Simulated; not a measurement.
# Simulated STM of Pt(110)-(1x2)-Sn surface alloy, part 3 of 3

What would an STM show on Pt(110)-(1x2)-Sn surface alloy at several biases?

Plane-wave DFT, PBE-D3(BJ), built-in PAW (the session's first sound run).

So far, work function, upper face (eV): step 2 (relaxing the slab) 4.51; step 3 (band densities for the images) 4.50.

## (4) The same run with other settings

Level of this step: plane-wave DFT, PBE-D3(BJ), built-in PAW; Tersoff-Hamann images.

A run with a changed input: it repeats the earlier run that gave the images with kpoints.mp_grid.grid from [8, 22, 1] to [2, 6, 1]; its output block differs too.

File input.yaml:

```yaml
crystal:
  lattice:
    - [7.84, 0.0, 0.0]
    - [0.0, 2.7718585823, 0.0]
    - [0.0, 0.0, 22.8917171645]
  atoms:
    - { symbol: Pt, position: [0.0, 0.0, 0.3713133418] }
    - { symbol: Pt, position: [0.5, 0.0, 0.3713133418] }
    - { symbol: Pt, position: [0.25, 0.5, 0.4318561696] }
    - { symbol: Pt, position: [0.75, 0.5, 0.4318561696] }
    - { symbol: Pt, position: [0.0, 0.0, 0.4906594377] }
    - { symbol: Pt, position: [0.5, 0.0, 0.4946522868] }
    - { symbol: Pt, position: [0.2629096843, 0.5, 0.5606528705] }
    - { symbol: Pt, position: [0.7370903157, 0.5, 0.5606528705] }
    - { symbol: Pt, position: [0.0, 0.0, 0.606380988] }
    - { symbol: Sn, position: [0.5, 0.0, 0.6284947323] }
kpoints:
  mp_grid: { grid: [2, 6, 1] }
hamiltonian:
  xc: pbe
  dispersion: d3bj
scf:
  occupations: { method: fermi_dirac, width: 0.05 }
  convergence: { dr2_threshold: 1.0e-09 }
  n_extra_bands: 22
efield:
  axis: 3
  dipole_correction: true
  ramp_position: 0.97
  ramp_width: 0.06
output:
  band_densities: [{ e_range: [-0.7, 0] }, { e_range: [0, 0.7] }]
  write_potential: true
  write_density: true
  volumetric_format: npy
```

Run with:

```console
dft run input.yaml --threads 4 --pin off --max-ram 6144MiB --backend cpu --events-out ev --progress --plain --runs-dir out
```

Numbers of over 12 decimals in the logs are rounded to 6 here.

What it wrote:

```text
[...]
Crystal: 10 atoms, lattice volume = 497.468 Å³
Basis set: ecut = 420 eV, 9751 PW (Γ)
Bands: 110, of which v1, the nominal top of the filled ones, is band 88 counted from 1 (87 counted from 0)
Symmetry: 4 space group operations
[...]
k-points: 8 of 12
[...]
SCF iter   1: F=—  HF=-118733.192364 eV  |F-HF|=—  |Δ(HF+E_count)|=         —  Δρ=7.04e-3  dr2=1.75e0  ethr=1.77e-3  p=0.071 e·Å  D=2.59e-2 V/Å  ΔV_dip=-0.59 eV  dr2_dipole=4.75e-1  V_vac-E_F(+/−)=4.45/5.04 eV  ⟨swp⟩=8.1  Hψ=3929  notcnv=0  defer=38
[...]
SCF iter  14: F=-118733.154104 eV  HF=-118733.154104 eV  |F-HF|=9.46e-10  |Δ(HF+E_count)|=   2.87e-9  Δρ=1.63e-7  dr2=3.27e-10  ethr=1.00e-12  p=0.080 e·Å  D=2.89e-2 V/Å  ΔV_dip=-0.66 eV  dr2_dipole=4.41e-11  V_vac-E_F(+/−)=4.53/5.19 eV  ⟨swp⟩=14.2  Hψ=3097  notcnv=0
SCF 1 converged in 14 iterations: F = -118733.154104 eV  dr2 = 3.27e-10
[...]
SCF converged after 14 iterations
Free energy (F): -118733.154104 eV
[...]
Internal energy: -118733.059338 eV  (E = F + TS)
E sigma→0 (E₀):  -118733.106721 eV
Entropy (-TS):   -0.094766 eV (-9.477 meV/atom)
Fermi energy:    3.625679 eV
Dipole field:    D = 0.028925 V/Å  (p = 0.079521 e·Å, saw-weighted, corrected)
Work function:   Φ+ = 4.5265 eV   Φ− = 5.1886 eV
[...]
--- Band table (eV; the first three rows and the last of 8) ---
  k-point 0: bands = [... 84 lower, 3.0423, 3.1510, 3.1969, 3.3294, 3.5374, 3.6445, 3.6473, 3.7729, ... 18 higher]
  k-point 1: bands = [... 84 lower, 2.8990, 3.0519, 3.0986, 3.2137, 3.4199, 3.4363, 3.8624, 4.0904, ... 18 higher]
  k-point 2: bands = [... 84 lower, 3.2187, 3.3364, 3.4703, 3.4779, 3.8262, 4.0902, 4.3120, 4.8548, ... 18 higher]
  k-point 7: bands = [... 84 lower, 3.8302, 3.9611, 3.9973, 4.0117, 5.4972, 5.5596, 5.6201, 5.8239, ... 18 higher]
--- Band densities, each state counted as filled ---
  window                                       electrons  max residual (eV)  cut levels
  e_range: [-0.7, 0]                           10.333333             2.7e-6           0
  e_range: [0, 0.7]                             6.666667             9.2e-5           0
```

Elapsed: 18 s, on 4 threads of Arm Neoverse V1, shared host; peak memory 1.5 GiB; 70 s of CPU time.

```csv
quantity,this run,earlier run,difference
"work function, upper face (eV)",4.526,4.501,0.025
"work function, lower face (eV)",5.189,5.250,-0.061
dipole along the normal (e·Å),0.07952,0.08994,-0.010
decay constant at -0.7 V (Å⁻¹),1.182,1.178,0.0049
"corrugation at -0.7 V, setpoint from 3.5 Å (Å)",0.6010,0.5560,0.045
decay constant at +0.7 V (Å⁻¹),1.137,1.134,0.0032
"corrugation at +0.7 V, setpoint from 3.5 Å (Å)",0.5188,0.7483,-0.23
```

What moves beyond 0.01 in its unit (for the dipole 0.5 % and 5e-5 e·Å, for corrugations under 0.1 Å a tenth of their size): dipole along the normal (-0.0104 e·Å), corrugation at +0.7 V, setpoint from 3.5 Å (-0.229 Å), work function, lower face (-0.0613 eV), corrugation at -0.7 V, setpoint from 3.5 Å (+0.045 Å) and work function, upper face (+0.0255 eV).

The change shows in the results, which are not taken further.

## (5) Varying the input: efield.ramp_width = 0.15 and efield.amplitude = -0.05

Another changed input: it repeats the earlier run that gave the images with efield.ramp_width from 0.06 to 0.15 and efield.amplitude to -0.05; its output block differs too.

Changes to input.yaml since step 4:

```diff
@@ -17,3 +17,3 @@
 kpoints:
-  mp_grid: { grid: [2, 6, 1] }
+  mp_grid: { grid: [8, 22, 1] }
 hamiltonian:
@@ -29,3 +29,4 @@
   ramp_position: 0.97
-  ramp_width: 0.06
+  ramp_width: 0.15
+  amplitude: -0.05
 output:
```

What it wrote:

```text
[...]
Crystal: 10 atoms, lattice volume = 497.468 Å³
Basis set: ecut = 420 eV, 9751 PW (Γ)
Bands: 110, of which v1, the nominal top of the filled ones, is band 88 counted from 1 (87 counted from 0)
Symmetry: 4 space group operations
[...]
k-points: 60 of 176
[...]
SCF iter   1: F=—  HF=-118736.055677 eV  |F-HF|=—  |Δ(HF+E_count)|=         —  Δρ=4.89e-2  dr2=1.30e1  ethr=3.10e-3  p=-0.050 e·Å  D=-1.81e-2 V/Å  ΔV_dip=0.41 eV  dr2_dipole=6.18e-4  V_vac-E_F(+/−)=4.45/4.98 eV  ⟨swp⟩=8.1  Hψ=29435  notcnv=0  defer=227
[...]
SCF iter  15: F=-118732.994173 eV  HF=-118732.994173 eV  |F-HF|=1.46e-11  |Δ(HF+E_count)|=   5.88e-9  Δρ=2.56e-7  dr2=6.26e-10  ethr=1.00e-12  p=0.038 e·Å  D=1.40e-2 V/Å  ΔV_dip=-0.32 eV  dr2_dipole=1.80e-11  V_vac-E_F(+/−)=4.17/5.44 eV  ⟨swp⟩=16.0  Hψ=25646  notcnv=0
SCF 1 converged in 15 iterations: F = -118732.994173 eV  dr2 = 6.26e-10
[...]
SCF converged after 15 iterations
Free energy (F): -118732.994173 eV
[...]
Internal energy: -118732.871167 eV  (E = F + TS)
E sigma→0 (E₀):  -118732.932670 eV
Entropy (-TS):   -0.123007 eV (-12.301 meV/atom)
Fermi energy:    3.681071 eV
Dipole field:    D = 0.013948 V/Å  (p = 0.038345 e·Å, saw-weighted, corrected)
Work function:   not extracted (applied field tilts the vacuum); planar V_es + V_field profile in the machine report
[...]
--- Band table (eV; the first three rows and the last of 60) ---
  k-point 0: bands = [... 84 lower, 3.1011, 3.1864, 3.2548, 3.3886, 3.5844, 3.6668, 3.7046, 3.8294, ... 18 higher]
  k-point 1: bands = [... 84 lower, 3.0020, 3.1409, 3.2846, 3.3825, 3.4808, 3.5627, 3.7452, 3.8572, ... 18 higher]
  k-point 2: bands = [... 84 lower, 2.9300, 3.0855, 3.0900, 3.3097, 3.4924, 3.5846, 3.6738, 3.8637, ... 18 higher]
  k-point 59: bands = [... 84 lower, 3.8646, 3.9848, 4.0116, 4.0404, 5.5207, 5.5818, 5.6764, 5.8705, ... 18 higher]
--- Band densities, each state counted as filled ---
  window                                       electrons  max residual (eV)  cut levels
  e_range: [-0.7, 0]                           10.784091             4.1e-6           0
  e_range: [0, 0.7]                             6.306818             4.5e-4           0
```

It took 3 min on 4 threads; peak memory 3.6 GiB; 12 min of CPU time.

Numbers from this step:

* energy at zero smearing: -118732.9327 eV
* dipole along the normal: 0.03834 e·Å
* decay constant at -0.7 V: 1.157 Å⁻¹
* decay constant at +0.7 V: 1.113 Å⁻¹

Tip height over the top atom over a1 and a2. Constant current at the density 4.659e-05 e/Å^3, sample bias -0.7 V.

Ten even steps from '_' (3.24 Å) to '@' (3.79 Å):
```
......______..::==**##%%@@@@@@@@%%##**==::..______....
......______..::==**##%%@@@@@@@@%%##**==::..______....
....________..::==++##%%@@@@@@@@%%##++==::..________..
....________..::==++##%%@@@@@@@@%%##++==::..________..
..__________..::--++**%%%%@@@@%%%%**++--::..__________
______________::--++**##%%@@@@%%##**++--::____________
______________..--++**##%%%%%%%%##**++--..____________
______________..--==**##%%%%%%%%##**==--..____________
______________..--==**##%%%%%%%%##**==--..____________
______________..--==**##%%%%%%%%##**==--..____________
______________..--==**##%%%%%%%%##**==--..____________
______________..--==**##%%%%%%%%##**==--..____________
______________..--++**##%%%%%%%%##**++--..____________
______________::--++**##%%@@@@%%##**++--::____________
..__________..::--++**%%%%@@@@%%%%**++--::..__________
....________..::==++##%%@@@@@@@@%%##++==::..________..
....________..::==++##%%@@@@@@@@%%##++==::..________..
......______..::==**##%%@@@@@@@@%%##**==::..______....
......______..::==**##%%@@@@@@@@%%##**==::..______....
......______..::==**##%%@@@@@@@@%%##**==::..______....
```
Columns: a1 from 0 to 0.963; rows upwards: a2 from 0 to 0.95.

Tip height over the top atom over a1 and a2. Constant current at the density 6.681e-05 e/Å^3, sample bias +0.7 V.

Ten even steps from '_' (3.11 Å) to '@' (3.85 Å):
```
------::..____::==++##%%@@@@@@@@%%##++==::____..::----
----::::..____::==++##%%@@@@@@@@%%##++==::____..::::--
----::::..____::--++##%%@@@@@@@@%%##++--::____..::::--
----::::..____..--++##%%@@@@@@@@%%##++--..____..::::--
----::....____..--++##%%@@@@@@@@%%##++--..____....::--
----::..______..--++##%%@@@@@@@@%%##++--..______..::--
--::::..______..--++##%%@@@@@@@@%%##++--..______..::::
--::::..______..--++##%%@@@@@@@@%%##++--..______..::::
::::::..______..--++**%%@@@@@@@@%%**++--..______..::::
::::::..______..--++**%%@@@@@@@@%%**++--..______..::::
::::::..______..--++**%%@@@@@@@@%%**++--..______..::::
--::::..______..--++##%%@@@@@@@@%%##++--..______..::::
--::::..______..--++##%%@@@@@@@@%%##++--..______..::::
----::..______..--++##%%@@@@@@@@%%##++--..______..::--
----::....____..--++##%%@@@@@@@@%%##++--..____....::--
----::::..____..--++##%%@@@@@@@@%%##++--..____..::::--
----::::..____::--++##%%@@@@@@@@%%##++--::____..::::--
----::::..____::==++##%%@@@@@@@@%%##++==::____..::::--
------::..____::==++##%%@@@@@@@@%%##++==::____..::----
------::..__..::==**##%%@@@@@@@@%%##**==::..__..::----
```
Columns: a1 from 0 to 0.963; rows upwards: a2 from 0 to 0.95.

```csv
quantity,this run,earlier run,difference
dipole along the normal (e·Å),0.03834,0.08994,-0.052
decay constant at -0.7 V (Å⁻¹),1.157,1.178,-0.020
"corrugation at -0.7 V, setpoint from 3.5 Å (Å)",0.5569,0.5560,9.9e-4
decay constant at +0.7 V (Å⁻¹),1.113,1.134,-0.021
"corrugation at +0.7 V, setpoint from 3.5 Å (Å)",0.7537,0.7483,0.0054
```

The applied field differs between the two, so the dipoles differ in any case.

Besides the dipole, what moves beyond 0.01 in its unit (for the dipole 0.5 % and 5e-5 e·Å, for corrugations under 0.1 Å a tenth of their size): decay constant at +0.7 V (-0.0209 Å⁻¹) and decay constant at -0.7 V (-0.0202 Å⁻¹).

## (6) What came out

| Item | Value |
| --- | --- |
| work function | 4.50 eV |
| filled states, sample bias -0.2 V, setpoint the mean density at 3.5 Å | corrugation 0.28 Å, highest over Sn |
| filled states, sample bias -0.7 V, setpoint the mean density at 3.5 Å | corrugation 0.56 Å, highest over Sn |
| filled states, sample bias -1.5 V, setpoint the mean density at 3.5 Å | corrugation 0.69 Å, highest over Sn |
| empty states, sample bias +0.2 V, setpoint the mean density at 3.5 Å | corrugation 0.52 Å, highest over Sn |
| empty states, sample bias +0.7 V, setpoint the mean density at 3.5 Å | corrugation 0.75 Å, highest over Sn |
| empty states, sample bias +1.5 V, setpoint the mean density at 3.5 Å | corrugation 0.76 Å, highest over Sn |

**Reading.** The bright spots lie over Sn in the filled states and over Sn in the empty states, with corrugations from 0.28 to 0.76 Å. Between 3 and 5 Å the density falls as exp(−2κz) with κ from 1.08 to 1.22 Å⁻¹, so the current drops by a factor of 8.7 to 12 per ångström. The Tersoff-Hamann model takes an s-wave tip and leaves out forces between tip and sample. The in-plane cell was held at the value typed in, not relaxed. Spin-orbit coupling is left out, which matters for the bands of elements this heavy.

[Logs are printed without paths, hosts, clocks, repeated set-up lines and the standing remarks that a program may print on its own settings, such as how far it seeks lower states.]

[Hosts, paths, dates, database ids (printed as entryN), source tags and the programs' standing remarks are cut or masked in the printed files.]
